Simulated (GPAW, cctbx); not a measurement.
# Bonding in (AlAs)2(MgS)2 as X-rays see it

Question: by how much does bonding change the X-ray structure factors of (AlAs)2(MgS)2, and what does a routine refinement make of it?

The cell is a (AlAs)2(MgS)2 superlattice along [001] of the zinc-blende type, started at the mean lattice constant and relaxed freely, with no substrate. All numbers below are calculated.

**1. Find the equilibrium geometry**

The density hangs on the geometry, so cell and atoms are relaxed first, with the symmetry held. The cutoff is set higher than for the density because stress converges slowly with plane waves.

Settings: GPAW 26.7.0, PBE, 570 eV, 6×6×2 k-points (along the axes of the calculation cell), Fermi–Dirac width 0.1 eV, BFGS to 0.03 eV/Å.

```text
cell
1.0
     4.041115254    0.000000000    0.000000000
     0.000000000    4.041115254    0.000000000
     0.000000000    0.000000000   11.430000000
Al As Mg S
2 2 2 2
Direct
0.000000000 0.000000000 0.000000000
0.500000000 0.500000000 0.250000000
0.500000000 0.000000000 0.125000000
0.000000000 0.500000000 0.375000000
0.000000000 0.000000000 0.500000000
0.500000000 0.500000000 0.750000000
0.500000000 0.000000000 0.625000000
0.000000000 0.500000000 0.875000000
```

```console
$ OMP_NUM_THREADS=1 mpirun -n 4 gpaw python run.py > gpaw.log
```

```text
BFGS:    0      -34.887374        1.212912
BFGS:    1      -34.950030        0.916352
BFGS:    2      -35.041182        0.381860
BFGS:    3      -35.044886        0.359321
...
BFGS:    6      -35.069557        0.112804
BFGS:    7      -35.070561        0.061829
BFGS:    8      -35.070756        0.016757
cell  4.0455 4.0662 11.4396  90.00 90.00 90.00
volume 188.179 A^3, largest force 0.012 eV/A, largest stress 0.11 GPa
```

After 8 steps the volume has changed by +0.8 % and the energy by -0.183 eV; the largest stress left is 0.11 GPa. It took 4.7 min on 4 cores of Arm Neoverse V1 (shared host), peak memory 1.3 GiB.

Relaxed structure: Pmm2 (no. 25), a = 4.0455 Å, b = 4.0662 Å, c = 11.4396 Å, α = 90.00°, β = 90.00°, γ = 90.00°.

| atom | mult. | x | y | z |
| --- | --- | --- | --- | --- |
| As1 | 1 | 1/2 | 0 | 0.1166 |
| As2 | 1 | 0 | 1/2 | 0.3658 |
| S1 | 1 | 1/2 | 0 | 0.6357 |
| S2 | 1 | 0 | 1/2 | 0.8822 |
| Al1 | 1 | 0 | 0 | 0.9988 |
| Al2 | 1 | 1/2 | 1/2 | 0.2483 |
| Mg1 | 1 | 0 | 0 | 0.5020 |
| Mg2 | 1 | 1/2 | 1/2 | 0.7506 |

**2. Density and charge transfer**

X-rays see the whole electron density, so the PAW density is rebuilt with its core regions. Subtracting spherical free atoms from the same code cancels the cores and leaves the deformation density Δρ, the part due to bonding.

Settings: PBE, 450 eV, 6×6×3 k-points (along the axes of the calculation cell), Fermi–Dirac width 0.1 eV; primitive cell of 8 atoms.

```console
$ OMP_NUM_THREADS=1 mpirun -n 4 gpaw python run.py > gpaw.log
```

```text
|iter:   1|       0s |  -36.347305 | -0.06 |       |
|iter:   2|       1s |  -36.034099 | -1.63 | -0.97 |
|iter:   3|       3s |  -35.139548 | -0.87 | -1.01 |
...
|iter:  10|      14s |  -35.014555c| -6.12 | -3.75 |
|iter:  11|      15s |  -35.014569c| -7.30 | -4.30c|
|iter:  12|      16s |  -35.014569c| -7.98c| -4.75c|
```

```text
grid (40, 40, 112)  electrons 148.000  moved by bonding 2.065 e
deformation density beyond 0.5 A of the nuclei: max 0.158, min -0.084 e/A^3
atom        x       y       z   Voronoi charge  moment
As1    0.5000  0.0000  0.1166     -0.218       0.00
As2    0.0000  0.5000  0.3658     -0.340       0.00
S 3    0.5000  0.0000  0.6357     -0.372       0.00
S 4    0.0000  0.5000  0.8822     -0.249       0.00
Al5    0.0000  0.0000  0.9987      0.271       0.00
Al6    0.5000  0.5000  0.2483      0.199       0.00
Mg7    0.0000  0.0000  0.5020      0.325       0.00
Mg8    0.5000  0.5000  0.7506      0.385       0.00
mean inner potential of superposed free atoms 11.890 V
total magnetic moment 0.000 muB
```

Deformation density in a plane through the shortest contact of the S atom at the origin, in 0.01 e/Å³ (clipped at ±99); x from -1.6 to 4.0 Å, y from 2.4 down to -2.4 Å:

```text
 -1   .   .   0  -6  -4  -3  -2  -1  -1  -1  -1  -1  -1  -1  -1
 -1   .   .   0  -5  -3  -2  -1  -1  -1  -2  -1  -1  -1  -1  -1
 -4  -3  -1   0   0   0   0  -1  -1  -2  -3  -2  -2  -1  -1  -1
 -3  -2   3   8   8   5   3   1  -1  -3  -5  -4  -3  -2  -2  -1
 -2   1   7  13  11   5   5   4   0  -4  -6  -5  -5  -4  -3  -2
 -1   1   4   4   .  -3   7   9   4  -2   1   .  -2  -5  -4  -3
  0   0   0  -6   .   .   9  13   5   0   .   .   1  -6  -4  -3
 -1   1   2   1   .  -5   5   8   3  -3   0   .  -1  -3  -2  -1
 -1   0   3   4   2   0   2   3  -1  -4  -4  -1   3   4   3   1
 -1  -1   1   2   2   1   0   0  -2  -2  -1   5  11  11   7   4
 -1  -2  -1  -1   0  -1  -1  -1  -1  -1   1   6  10   8   2   5
 -1  -2  -2  -1  -1  -1  -1  -1  -1  -1   1   2  -2   .   .   7
 -1  -1  -1  -1  -1  -1  -1  -1  -1  -1   0   1  -3   .   .   7
```

Atoms in or within 0.15 Å of the plane: S (3.4, -2.2), S (0.0, 0.0), Mg (2.4, 0.0), Mg (-1.0, 2.2) Å. Dots mark points within about 0.45 Å of a nucleus; large values next to them are atomic features.

S gains most (-0.31 e) and Mg loses most (+0.35 e), in averages over each element's sites, as electronegativity suggests. Such charges fall far short of formal ones, since overlapping free atoms already put density on their neighbours. Along the shortest contact from the S atom at the map's origin, S–Mg at 2.42 Å, Δρ is +0.10 e/Å³ at the midpoint and highest, +0.13, 0.91 Å from S (points within 0.5 Å of a nucleus left out): a bond charge, the mark of covalency, pulled towards S. At the midpoints of other shortest contacts it is +0.14 (As–Al, 2.43 Å), +0.10 (S–Al, 2.43 Å) and +0.10 (As–Mg, 2.56 Å) e/Å³. Point values carry grid noise of about 0.01 e/Å³. The run needed 12 iterations, 23 s.

**3. From the density to structure factors**

The Fourier components of Δρ, added to those of the free atoms, give the static X-ray structure factors; the Mott–Bethe relation turns them into the Fourier components V of the potential that fast electrons feel.

```text
static structure factors of the conventional cell: F in electrons, V (Mott-Bethe) in volts
   h  k  l      d  |F| table  |F| free   |F| DFT   change   |V| free  |V| DFT  change %
   0  0  1 11.4396    24.840    24.825    24.951    0.125     1.014    0.759    -25.1
   0  0  2  5.7198     0.949     0.949     0.982    0.032     0.068    0.048    -30.4
   0  1  0  4.0662     0.000     0.000     0.018    0.018     0.000    0.007        -
   1  0  0  4.0455     0.000     0.000     0.036    0.036     0.000    0.014        -
   0  1  1  3.8314    23.486    23.488    23.537    0.049     0.739    0.707     -4.4
   1  0  1  3.8140    22.284    22.290    22.376    0.085     0.421    0.394     -6.4
   0  0  3  3.8132    23.561    23.565    23.794    0.229     0.742    0.626    -15.7
   0  1  2  3.3141    91.505    91.601    92.452    0.851     5.251    5.044     -3.9
   1  0  2  3.3029    88.574    88.667    89.558    0.891     5.171    4.960     -4.1
   1  1  0  2.8679    40.793    40.832    41.458    0.626     1.436    1.311     -8.7
   0  0  4  2.8599    39.374    39.412    39.947    0.534     1.342    1.235     -8.0
   1  1  1  2.7818    21.465    21.455    21.314   -0.142     0.343    0.370      7.8
   0  1  3  2.7815    22.253    22.254    22.094   -0.160     0.594    0.584     -1.7
   1  0  3  2.7748    23.938    23.955    23.826   -0.129     0.665    0.688      3.5
```

The largest X-ray change is +0.89 e on 102, 1.0 % of |F|. For electrons V goes as (Z − F)/g², so a change of F counts against Z − F, which is small at low angle and wherever the atoms' terms cancel: |V| of 001 moves by -25.1 % (1.01 to 0.76 V) against +0.5 % in |F|. The tabulated Hartree–Fock atoms differ from the free DFT atoms by up to 0.10 e, so the choice of reference atom matters too.

**4. What a spherical-atom refinement makes of it**

Routine crystallography fits spherical atoms. To see the bias, intensities are simulated from tabulated atoms plus the DFT change ΔF, so that bonding alone can misfit (12312 reflections of the full sphere, merged to the counts below, to 0.4 Å, 0.5 % proportional noise plus counting noise, assumed isotropic U as listed, Δρ smeared by the mean U) and refined with cctbx over different ranges.

| range | data | R1 | GooF | U As1 (true 0.0035) | U As2 (true 0.0035) | U S1 (true 0.0044) | U S2 (true 0.0044) | largest shift (Å) | Δρ max, min (e/Å³) |
| --- | --- | --- | --- | --- | --- | --- | --- | --- | --- |
| all data | 3551 | 0.0082 | 0.95 | 0.0035 | 0.0035 | 0.0044 | 0.0044 | 0.0006 | 0.27, -0.34 |
| low resolution, d > 0.84 | 447 | 0.0056 | 1.18 | 0.0033 | 0.0036 | 0.0041 | 0.0045 | 0.0010 | 0.16, -0.12 |
| high order, d < 0.75 | 2946 | 0.0095 | 0.92 | 0.0035 | 0.0035 | 0.0044 | 0.0044 | 0.0006 | 0.27, -0.29 |
| occupancies free, d > 0.7 | 726 | 0.0057 | 1.08 | 0.0035 | 0.0035 | 0.0044 | 0.0042 | 0.0005 | 0.14, -0.14 |

With all data GooF is 0.95, so at this noise the bonding hardly shows; the top residual peak, near noise level, lies 1.73 Å from Al and 2.05 Å from As. No U is off by more than 3 s.u. at low resolution. With As1 held at 1 and the scale free, the other occupancies refine to As2 1.002(0.007), S1 1.001(0.007), S2 1.000(0.011) and Al1 0.998(0.003), within three s.u. of full.

**5. Answer**

Bonding moves 2.06 e in the primitive cell of (AlAs)2(MgS)2 and changes the structure factors of the conventional cell in the table above by at most 0.89 e (102, 1.0 %), and among reflections above 2 % of the strongest by up to 1.5 % (110). The shortest bond, S–Mg, has Δρ = +0.10 e/Å³ at its midpoint, a covalent bond charge. With all data GooF is 0.95, so at this noise the bonding hardly shows. Limits: static density, frozen cores, no spin–orbit coupling.

[Outputs are excerpts: Python notices, other lines and further rows are left out; steps that failed or that the build refused (PBEsol, TPSS) are not shown.]

[Logs are printed without paths, hosts, clocks, repeated set-up lines and the standing remarks that a program may print on its own settings, such as how far it seeks lower states.]
